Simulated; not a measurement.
# Calculated records

```cif
data_ga2se3
_symmetry_space_group_name_H-M 'P 1'
_symmetry_Int_Tables_number 1
_cell_length_a 3.7318
_cell_length_b 3.7318
_cell_length_c 42.8456
_cell_angle_alpha 90.000
_cell_angle_beta 90.000
_cell_angle_gamma 120.000
_cell_volume 516.74
loop_
_atom_site_label
_atom_site_type_symbol
_atom_site_fract_x
_atom_site_fract_y
_atom_site_fract_z
_atom_site_occupancy
Se1 Se 0.00000 0.00000 0.42711 1
Ga2 Ga 0.33333 0.66667 0.45358 1
Se3 Se 0.33333 0.66667 0.50757 1
Ga4 Ga 0.66667 0.33333 0.54409 1
Se5 Se 0.00000 0.00000 0.57289 1
_calc_subject 'The alpha-Ga2Se3 ferroelectric layer monolayer under a gate'
_calc_method 'plane-wave DFT, LDA, built-in PAW (and 1 further level or step)'
_calc_program 'unnamed code'
_calc_settings_of_one_run 'cutoff 420 eV, 36×36×1 k-mesh, Fermi-Dirac occupations, smearing width 0.05 eV, 1 layers, stack alpha-Ga2Se3 ferroelectric layer monolayer, gates one, above, added electrons 0, PAW set soft 2, distance from the layer to a gate 5 Å'
_calc_cost '10 runs, 35 min in all on 4 threads of Arm Neoverse V1, shared host (the runs of this entry)'
_calc_notes 'The program’s warnings: xc potential rough in thin density. Spin-orbit coupling is left out.'
_calc_gap_with_uncharged_gates '1.01 eV'
_calc_gate_voltage_at_15x1e13_holes_per_cm2 '-11.67 V'
_calc_fermi_level_shift_at_15x1e13_holes_per_cm2 '-0.77 eV'
_calc_gate_voltage_at_15x1e13_electrons_per_cm2 '+10.76 V'
_calc_fermi_level_shift_at_15x1e13_electrons_per_cm2 '+0.77 eV'
_calc_total_capacitance_near_11p5x1e13_holes_per_cm2 '2.13 µF/cm²'
_calc_mean_quantum_capacitance_near_11p5x1e13_holes_per_cm2 '96 µF/cm²'
```

[Logs are printed without paths, hosts, clocks, repeated set-up lines and the standing remarks that a program may print on its own settings, such as how far it seeks lower states.]

[Hosts, paths, dates, database ids (printed as entryN), source tags and the programs' standing remarks are cut or masked in the printed files.]

[Maps of the electrostatic potential energy from the program leave out the sawtooth potential of an applied field or a dipole correction, so their vacuum need not be flat; planar profiles and work functions include it.]
